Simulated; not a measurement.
**Simulated STM of Pb(111)-(2x1)-P, fcc site**

Wanted: filled- and empty-state images of Pb(111)-(2x1)-P, fcc site.

Calculated with an electronic-structure code; plane-wave DFT, LDA, built-in PAW, in the first sound run; inputs show where later runs differ.

### 1. The starting structure

The cell holds 9 atoms: 8 Pb and 1 P. Its edges and angles: a = 7.000 Å, b = 3.500 Å, c = 27.178 Å, α = 90.0°, β = 90.0°, γ = 60.0°. Vacuum lies along c.

### 2. Relaxation

The structure is relaxed first, because levels and dipoles at a surface follow the positions of the outer atoms.

The input, input.yaml:

```yaml
crystal:
  lattice:
    - [7.0003571337, 0.0, 0.0]
    - [1.7500892834, 3.0312435567, 0.0]
    - [0.0, 0.0, 27.17776683]
  atoms:
    - { symbol: Pb, position: [0.0, 0.0, 0.3127556452] }
    - { symbol: Pb, position: [0.5, 0.0, 0.3127556452] }
    - { symbol: Pb, position: [0.16666667, 0.33333333, 0.4179108572] }
    - { symbol: Pb, position: [0.66666667, 0.33333333, 0.4179108572] }
    - { symbol: Pb, position: [0.33333333, 0.66666667, 0.5230660692] }
    - { symbol: Pb, position: [0.83333333, 0.66666667, 0.5230660692] }
    - { symbol: Pb, position: [0.0, 0.0, 0.6282212812] }
    - { symbol: Pb, position: [0.5, 0.0, 0.6282212812] }
    - { symbol: P, position: [0.1666666667, 0.3333333333, 0.6872443548] }
kpoints:
  mp_grid: { grid: [5, 9, 1] }
hamiltonian:
  xc: lda
scf:
  occupations: { method: fermi_dirac, width: 0.1 }
  convergence: { dr2_threshold: 1.0e-08 }
efield:
  axis: 3
  dipole_correction: true
  ramp_position: 0.97
  ramp_width: 0.06
relax:
  f_tol: 0.015
  max_steps: 90
  constraints: [{ sites: [0, 1, 2, 3] }]
output:
  write_potential: true
  write_density: true
  volumetric_format: npy
```

Launch:

```
> dft run input.yaml --threads 4 --pin off --max-ram 6144MiB --backend cpu --events-out ev --progress --plain --runs-dir out
```

Numbers of over 12 decimals in the logs are rounded to 6 here.

Log:

```text
Warning: crystal.symmetry: narrowed to the stabiliser of the k-point mesh — unitary ops 2 → 1; excluded 1 operation that carries a point of the 5×9×1 mesh (shift [0, 0, 0]) off the mesh (the run samples exactly the mesh kpoints.mp_grid names, as under crystal.symmetry.detect: false, and its converged state has the mesh's symmetry, not the crystal's; ε∞, the Born charges and the force constants of a linear response (`dielectric:` by the response, `phonons.method: dfpt`) are averaged over those of the crystal's operations that the state keeps within a tolerance, where `mesh_tensors`, `unaveraged_element` or `gamma_mean_max_change_ev_ang2` stands beside them; [rest of the remark cut]
Engine: dft, aarch64-unknown-linux-gnu
Pseudopotentials: kind: paw
Pseudopotential: Pb, paw, valence charge 14, recommended cutoff 420 eV (normal), Pb.paw
Pseudopotential: P, paw, valence charge 5, recommended cutoff 420 eV (normal), P.paw
Functional definition: SPW92
  exchange = slater_x
  correlation = pw_c
Crystal: 9 atoms, lattice volume = 576.706 Å³
Basis set: ecut = 420 eV, 11225 PW (Γ)
Bands: 71, of which v1, the nominal top of the filled ones, is band 59 counted from 1 (58 counted from 0)
Symmetry: 1 space group operations
k-points: 23 of 45 (time reversal used)
Non-local potential: Pb, projectors of the file, l = 0: 2, l = 1: 2, l = 2: 2, l = 3: 2
Non-local potential: P, projectors of the file, l = 0: 2, l = 1: 2, l = 2: 2
PAW form: soft (Blöchl's): semilocal exchange-correlation on the pseudo side does not see the compensation charge
PAW frozen core: Pb, regenerated for the run's functional, and the local potential with it (the file was generated under x = pbe(κ = 0.804, μ = 0.219515), c = pbe(β = 0.066725))
PAW frozen core: P, regenerated for the run's functional, and the local potential with it (the file was generated under x = pbe(κ = 0.804, μ = 0.219515), c = pbe(β = 0.066725))
PAW one-centre angular grid: Pb, 590 points (default); XC on 64 Gauss nodes
PAW one-centre angular grid: P, 110 points (default); XC on 64 Gauss nodes
Initial density: superposition of atomic densities (neutral atoms: chi_scale 0, normalization atom), corrected by the library's trained network
Initial wavefunctions: pseudopotential atomic-orbital guess
Functional: x = slater, c = lda
SCF iter   1: F=—  HF=-93542.786592 eV  |F-HF|=—  |Δ(HF+E_count)|=         —  Δρ=3.80e-3  dr2=2.65e-1  ethr=1.77e-3  p=-0.147 e·Å  D=-4.62e-2 V/Å  ΔV_dip=1.26 eV  dr2_dipole=1.89e-2  V_vac-E_F(+/−)=5.33/4.08 eV  ⟨swp⟩=12.3  Hψ=8423  notcnv=0  defer=1
efield: sawtooth ramp at fractional position 0.9700 (set: `efield.ramp_position`, or a place that a band, a saddle search or an elastic batch's reference lends), width 0.0600; the density the first Hamiltonian is built on has a dipole p = -0.147 e·Å; the dipole correction subtracts the counter field D = -4.62e-2 V/Å, which shifts the + side's vacuum level by +1.26 eV against the − side's; the planar-averaged density in the ramp window peaks in size at 2.2e-5 e/Å³
preconditioner: auto → LDOS  [metal: Δε(μ)=0.065 eV  Ē_g=15.404 eV  σ=0.100 eV  W_gap=0.16  n_scr=84 (ndim 8)  ℏωp=16.7 eV  f_vac=0.508  D(μ)=4.14/eV (n_scr^D=18)  β→1.0]
SCF iter   2: F=—  HF=-93542.760377 eV  |F-HF|=—  |Δ(HF+E_count)|=   2.62e-2  Δρ=1.72e-3  dr2=3.71e-2  ethr=2.27e-4  p=-0.128 e·Å  D=-4.02e-2 V/Å  ΔV_dip=1.09 eV  dr2_dipole=3.83e-4  V_vac-E_F(+/−)=5.11/4.02 eV  ⟨swp⟩=3.3  Hψ=3595  notcnv=0  defer=23
SCF iter   3: F=—  HF=-93542.753609 eV  |F-HF|=—  |Δ(HF+E_count)|=   6.77e-3  Δρ=5.41e-4  dr2=4.44e-3  ethr=3.17e-5  p=-0.137 e·Å  D=-4.30e-2 V/Å  ΔV_dip=1.17 eV  dr2_dipole=6.24e-5  V_vac-E_F(+/−)=5.21/4.04 eV  ⟨swp⟩=2.4  Hψ=3103  notcnv=0  defer=23
SCF iter   4: F=—  HF=-93542.752902 eV  |F-HF|=—  |Δ(HF+E_count)|=   7.07e-4  Δρ=1.23e-4  dr2=9.61e-5  ethr=3.80e-6  p=-0.134 e·Å  D=-4.21e-2 V/Å  ΔV_dip=1.14 eV  dr2_dipole=6.08e-7  V_vac-E_F(+/−)=5.19/4.04 eV  ⟨swp⟩=3.8  Hψ=3295  notcnv=0  defer=23
SCF iter   5: F=—  HF=-93542.752903 eV  |F-HF|=—  |Δ(HF+E_count)|=   5.66e-7  Δρ=3.39e-5  dr2=1.27e-5  ethr=8.22e-8  p=-0.134 e·Å  D=-4.21e-2 V/Å  ΔV_dip=1.15 eV  dr2_dipole=9.02e-7  V_vac-E_F(+/−)=5.19/4.05 eV  ⟨swp⟩=2.1  Hψ=3055  notcnv=0  defer=23
SCF iter   6: F=—  HF=-93542.752899 eV  |F-HF|=—  |Δ(HF+E_count)|=   3.47e-6  Δρ=7.96e-6  dr2=6.89e-7  ethr=1.09e-8  p=-0.134 e·Å  D=-4.21e-2 V/Å  ΔV_dip=1.14 eV  dr2_dipole=8.65e-10  V_vac-E_F(+/−)=5.19/4.05 eV  ⟨swp⟩=2.6  Hψ=3129  notcnv=0  defer=23
SCF iter   7: F=—  HF=-93542.753132 eV  |F-HF|=—  |Δ(HF+E_count)|=   2.33e-4  Δρ=2.94e-6  dr2=7.34e-8  ethr=5.89e-10  p=-0.134 e·Å  D=-4.21e-2 V/Å  ΔV_dip=1.14 eV  dr2_dipole=1.41e-10  V_vac-E_F(+/−)=5.19/4.05 eV  ⟨swp⟩=2.3  Hψ=2886  notcnv=0  defer=22
SCF iter   8: F=-93542.753132 eV  HF=-93542.753132 eV  |F-HF|=4.61e-9  |Δ(HF+E_count)|=   3.16e-8  Δρ=8.40e-7  dr2=8.34e-9  ethr=8.55e-12  p=-0.134 e·Å  D=-4.21e-2 V/Å  ΔV_dip=1.14 eV  dr2_dipole=2.22e-9  V_vac-E_F(+/−)=5.19/4.05 eV  ⟨swp⟩=10.9  Hψ=12642  notcnv=0
SCF 1 converged in 8 iterations: F = -93542.753132 eV  dr2 = 8.34e-9
  greatest PAW one-centre occupation: 0.979 electrons in one spin orbital (limit 2), on the Pb atom at site 1 (counted from 0), in its partial waves of l = 2
relax step   1: F+E_penalty+E_count = -93542.75313222 eV  Δ(F+E_penalty+E_count) = +0.000e0 eV  max|allowed force component| = 5.836e-1 eV/Å  Δτ_max = 0.0000 Å  (8 SCF iters, accepted)
Initial density: handed on by an earlier stage of this run
Initial wavefunctions: those handed on with the density
iter 1 solved again at ethr=7.13e-5 eV; its pass at ethr=3.10e-3 eV (dr2=8.34e-2 eV) is discarded
SCF iter   1: F=—  HF=-93542.827342 eV  |F-HF|=—  |Δ(HF+E_count)|=         —  Δρ=2.80e-3  dr2=8.35e-2  ethr=7.13e-5  p=-0.134 e·Å  D=-4.21e-2 V/Å  ΔV_dip=1.14 eV  dr2_dipole=2.10e-3  V_vac-E_F(+/−)=5.21/4.06 eV  ⟨swp⟩=2.0  Hψ=6768  notcnv=0  defer=18
efield: sawtooth ramp at fractional position 0.9700 (set: `efield.ramp_position`, or a place that a band, a saddle search or an elastic batch's reference lends), width 0.0600; the density the first Hamiltonian is built on has a dipole p = -0.134 e·Å; the dipole correction subtracts the counter field D = -4.21e-2 V/Å, which shifts the + side's vacuum level by +1.14 eV against the − side's; the planar-averaged density in the ramp window peaks in size at 2.1e-7 e/Å³
preconditioner: auto → LDOS  [metal: Δε(μ)=0.034 eV  Ē_g=15.408 eV  σ=0.100 eV  W_gap=0.09  n_scr=84 (ndim 8)  ℏωp=16.7 eV  f_vac=0.510  D(μ)=3.40/eV (n_scr^D=8)  β→1.0]
[...]
SCF iter   8: F=-93542.837735 eV  HF=-93542.837735 eV  |F-HF|=1.70e-9  |Δ(HF+E_count)|=   7.63e-9  Δρ=3.24e-7  dr2=2.00e-9  ethr=8.55e-12  p=-0.141 e·Å  D=-4.42e-2 V/Å  ΔV_dip=1.20 eV  dr2_dipole=6.79e-10  V_vac-E_F(+/−)=5.27/4.06 eV  ⟨swp⟩=10.7  Hψ=12588  notcnv=0
SCF 3 converged in 8 iterations: F = -93542.837735 eV  dr2 = 2.00e-9
relax step   3: F+E_penalty+E_count = -93542.83773503 eV  Δ(F+E_penalty+E_count) = -2.558e-2 eV  max|allowed force component| = 6.301e-2 eV/Å  Δτ_max = 0.1128 Å  (8 SCF iters, accepted)
[...]
relax step   4: F+E_penalty+E_count = -93542.84100961 eV  Δ(F+E_penalty+E_count) = -3.275e-3 eV  max|allowed force component| = 7.581e-2 eV/Å  Δτ_max = 0.2000 Å  (8 SCF iters, accepted)
[...]
relax step   5: F+E_penalty+E_count = -93542.84380006 eV  Δ(F+E_penalty+E_count) = -2.790e-3 eV  max|allowed force component| = 1.357e-2 eV/Å  Δτ_max = 0.0478 Å  (7 SCF iters, accepted)
[...]
relax step   6: F+E_penalty+E_count = -93542.84422881 eV  Δ(F+E_penalty+E_count) = -4.287e-4 eV  max|allowed force component| = 5.198e-3 eV/Å  Δτ_max = 0.0368 Å  (7 SCF iters, accepted)
SCF iter   1: F=—  HF=-93542.845085 eV  |F-HF|=—  |Δ(HF+E_count)|=         —  Δρ=6.79e-4  dr2=3.33e-3  ethr=2.60e-5  p=-0.142 e·Å  D=-4.45e-2 V/Å  ΔV_dip=1.21 eV  dr2_dipole=1.74e-4  V_vac-E_F(+/−)=5.27/4.06 eV  ⟨swp⟩=5.2  Hψ=4689  notcnv=0  defer=27
efield: sawtooth ramp at fractional position 0.9700 (set: `efield.ramp_position`, or a place that a band, a saddle search or an elastic batch's reference lends), width 0.0600; the density the first Hamiltonian is built on has a dipole p = -0.142 e·Å; the dipole correction subtracts the counter field D = -4.45e-2 V/Å, which shifts the + side's vacuum level by +1.21 eV against the − side's; the planar-averaged density in the ramp window peaks in size at 3.0e-7 e/Å³
preconditioner: auto → LDOS  [metal: Δε(μ)=0.014 eV  Ē_g=15.430 eV  σ=0.100 eV  W_gap=0.04  n_scr=84 (ndim 8)  ℏωp=16.7 eV  f_vac=0.511  D(μ)=3.55/eV (n_scr^D=10)  β→1.0]
SCF iter   2: F=—  HF=-93542.844950 eV  |F-HF|=—  |Δ(HF+E_count)|=   1.35e-4  Δρ=4.61e-4  dr2=3.04e-3  ethr=2.85e-6  p=-0.141 e·Å  D=-4.42e-2 V/Å  ΔV_dip=1.20 eV  dr2_dipole=3.50e-4  V_vac-E_F(+/−)=5.27/4.06 eV  ⟨swp⟩=3.0  Hψ=3104  notcnv=0  defer=27
SCF iter   3: F=—  HF=-93542.844216 eV  |F-HF|=—  |Δ(HF+E_count)|=   7.33e-4  Δρ=7.84e-5  dr2=1.01e-4  ethr=2.60e-6  p=-0.141 e·Å  D=-4.43e-2 V/Å  ΔV_dip=1.20 eV  dr2_dipole=2.50e-5  V_vac-E_F(+/−)=5.27/4.06 eV  ⟨swp⟩=2.0  Hψ=2610  notcnv=0  defer=27
SCF iter   4: F=—  HF=-93542.844203 eV  |F-HF|=—  |Δ(HF+E_count)|=   1.34e-5  Δρ=2.46e-5  dr2=6.63e-6  ethr=8.64e-8  p=-0.142 e·Å  D=-4.44e-2 V/Å  ΔV_dip=1.21 eV  dr2_dipole=3.19e-10  V_vac-E_F(+/−)=5.27/4.06 eV  ⟨swp⟩=3.0  Hψ=2751  notcnv=0  defer=27
SCF iter   5: F=—  HF=-93542.844435 eV  |F-HF|=—  |Δ(HF+E_count)|=   2.32e-4  Δρ=7.34e-6  dr2=4.78e-7  ethr=5.66e-9  p=-0.142 e·Å  D=-4.44e-2 V/Å  ΔV_dip=1.21 eV  dr2_dipole=1.24e-9  V_vac-E_F(+/−)=5.27/4.06 eV  ⟨swp⟩=2.5  Hψ=2611  notcnv=0  defer=27
SCF iter   6: F=—  HF=-93542.844435 eV  |F-HF|=—  |Δ(HF+E_count)|=   8.63e-9  Δρ=2.11e-6  dr2=3.17e-8  ethr=4.09e-10  p=-0.142 e·Å  D=-4.44e-2 V/Å  ΔV_dip=1.21 eV  dr2_dipole=6.92e-9  V_vac-E_F(+/−)=5.27/4.06 eV  ⟨swp⟩=2.3  Hψ=2710  notcnv=0  defer=27
SCF iter   7: F=-93542.844435 eV  HF=-93542.844435 eV  |F-HF|=4.66e-10  |Δ(HF+E_count)|=   3.02e-8  Δρ=8.26e-7  dr2=6.31e-9  ethr=8.55e-12  p=-0.142 e·Å  D=-4.44e-2 V/Å  ΔV_dip=1.21 eV  dr2_dipole=3.95e-14  V_vac-E_F(+/−)=5.27/4.06 eV  ⟨swp⟩=10.5  Hψ=12692  notcnv=0
SCF 7 converged in 7 iterations: F = -93542.844435 eV  dr2 = 6.31e-9
relax step   7: F+E_penalty+E_count = -93542.84443535 eV  Δ(F+E_penalty+E_count) = -2.065e-4 eV  max|allowed force component| = 2.938e-3 eV/Å  Δτ_max = 0.0491 Å  (7 SCF iters, accepted)
NSCF: frozen V_eff on 23 k-points
the band table was solved once a step of the walk had ended and its energy, with any forces and stress, was formed, with the checks that follow a solve (8096 applications of the Hamiltonian). They found nothing against the state; the energy, forces and stress were not computed again (output.eigenvalues in the input reference)
WARN: The output density's exchange-correlation potential varies sharply where the density is thin. Do not read a vacuum level from v_tot or v_xc, or from such a field of the output density. On a cell that repeats whose density bears no net charge and no dipole along the vacuum's axis use v_es (v_loc + v_h of the components); under efield.dipole_correction with no amplitude use v_es + v_field, which holds any externa [...]
SCF converged after 7 iterations
Free energy (F): -93542.844435 eV
Harris-Foulkes:  -93542.844435 eV  (|F-HF|=4.66e-10)
Internal energy: -93542.723463 eV  (E = F + TS)
E sigma→0 (E₀):  -93542.783949 eV
Entropy (-TS):   -0.120972 eV (-13.441 meV/atom)
Fermi energy:    2.101313 eV
Dipole field:    D = -0.044408 V/Å  (p = -0.141531 e·Å, saw-weighted, corrected)
Work function:   Φ+ = 5.2675 eV   Φ− = 4.0606 eV
Levels:          The Fermi level and band energies are counted from a zero that moves with the ramp; work functions are not
--- Per-component energies (eV) ---
  E_band       = -1289.189786
  E_kinetic    = 2386.393109
  E_local      = -95673.390734  (includes V_loc(G=0)·N_el)
  E_nonlocal   = 2865.040426
  E_hartree    = 46483.041034
  E_xc         = -1812.801465
  E_vxc        = -1127.184836  (∫ρ·V_xc dr)
  E_paw        = -81361.345018  (= ΣΔE_a)
  E_vpaw       = -2703.023740  (= ΣTr[D̂ρ^β])
  E_aug_tail   = 0.000374  (compensation charges beyond the density's cutoff)
  E_efield     = 0.003143  (sawtooth field / dipole correction)
  E_vefield    = -3.113826  (∫n·V_field dr)
  E_ewald      = 33570.840025
  E_core_change = -0.504357  (= ΣΔE_core)
  E_smearing   = -0.120972  (= −TS)
  E_closure    = -0.000000  (closes the sum)
  Σ components = -93542.844435   (vs F -93542.844435, Δ=0.00e0)
--- Forces (eV/Å), atoms counted from 1 ---
  atom   1  Pb     0.01306934    -0.00082574     0.37847913
  atom   2  Pb    -0.01092637     0.00319734     0.36478551
  atom   3  Pb     0.00713615    -0.00302117    -0.36782476
  atom   4  Pb    -0.00965814     0.00048003    -0.37368468
  atom   5  Pb     0.00293801    -0.00169166     0.00008301
  atom   6  Pb    -0.00065234    -0.00001096    -0.00241429
  atom   7  Pb     0.00001736     0.00035616     0.00030273
  atom   8  Pb     0.00041650     0.00039539     0.00240811
  atom   9  P     -0.00233615     0.00111811    -0.00195017
  max |Σ_I F_I| component: 1.85e-4 eV/Å
--- Band table (eV; the first three rows and the last of 23) ---
  k-point 0: bands = [... 55 lower, 1.0154, 2.3407, 2.9222, 3.2149, 3.5657, 4.3562, 4.6732, 5.3393, ... 8 higher]
  k-point 1: bands = [... 55 lower, 1.1422, 1.4708, 2.7363, 3.1707, 3.3597, 3.7661, 4.2536, 4.8582, ... 8 higher]
  k-point 2: bands = [... 55 lower, 1.0094, 1.3887, 1.7970, 2.5328, 2.6783, 2.8961, 3.2769, 3.5935, ... 8 higher]
  k-point 22: bands = [... 55 lower, 1.9113, 2.1967, 2.5768, 2.8652, 3.1281, 3.3200, 3.5706, 3.9288, ... 8 higher]
--- Relaxed structure (7 steps of the walk, 7 accepted, 0 SCFs on fresh bases) ---
  F+E_penalty+E_count = -93542.84443535 eV   max|allowed force component| = 2.938e-3 eV/Å
  atoms:
    - { symbol: Pb, position: [0.0, 0.0, 0.312756] }
    - { symbol: Pb, position: [0.5, 0, 0.312756] }
    - { symbol: Pb, position: [0.166667, 0.333333, 0.4179108572] }
    - { symbol: Pb, position: [0.666667, 0.333333, 0.4179108572] }
    - { symbol: Pb, position: [0.320819, 0.676589, 0.521904] }
    - { symbol: Pb, position: [0.831564, 0.666061, 0.516718] }
    - { symbol: Pb, position: [-0.068076, 0.069224, 0.625673] }
    - { symbol: Pb, position: [0.457817, 0.042045, 0.623598] }
    - { symbol: P, position: [0.123196, 0.377982, 0.685126] }
```

Wall time 3.1 min (4 threads of Arm Neoverse V1, shared host); peak memory 1.5 GiB.

Step by step:

| step | energy less that of the first step (eV) | largest force component (eV/Å) |
| --- | --- | --- |
| 1 | 0.0000 | 0.5836 |
| 2 | -0.0590 | 0.2990 |
| 3 | -0.0846 | 0.0630 |
| 4 | -0.0879 | 0.0758 |
| 5 | -0.0907 | 0.0136 |
| 6 | -0.0911 | 0.0052 |
| 7 | -0.0913 | 0.0029 |

The atoms that moved most (Å):

| atom | dx | dy | dz | length |
| --- | --- | --- | --- | --- |
| Pb7 | -0.355 | 0.210 | -0.069 | 0.419 |
| Pb8 | -0.222 | 0.127 | -0.126 | 0.285 |
| P9 | -0.226 | 0.135 | -0.058 | 0.270 |
| Pb6 | -0.013 | -0.002 | -0.173 | 0.173 |
| Pb5 | -0.070 | 0.030 | -0.032 | 0.083 |

Numbers from this step:

```yaml
energy_at_zero_smearing: -93542.7839 eV
work_function_upper_face: 5.268 eV
work_function_lower_face: 4.061 eV
dipole_along_the_normal: -0.1415 e·Å
step_between_the_vacuum_levels: 1.207 eV
```

The relaxation took 7 steps and lowered the energy by 0.091 eV; the largest force on the free atoms ends at 0.0029 eV/Å.

The work function of the upper face is 5.27 eV.

(Part 1 of 3 ends here.)

[Logs are printed without paths, hosts, clocks, repeated set-up lines and the standing remarks that a program may print on its own settings, such as how far it seeks lower states.]

[Hosts, paths, dates, database ids (printed as entryN), source tags and the programs' standing remarks are cut or masked in the printed files.]
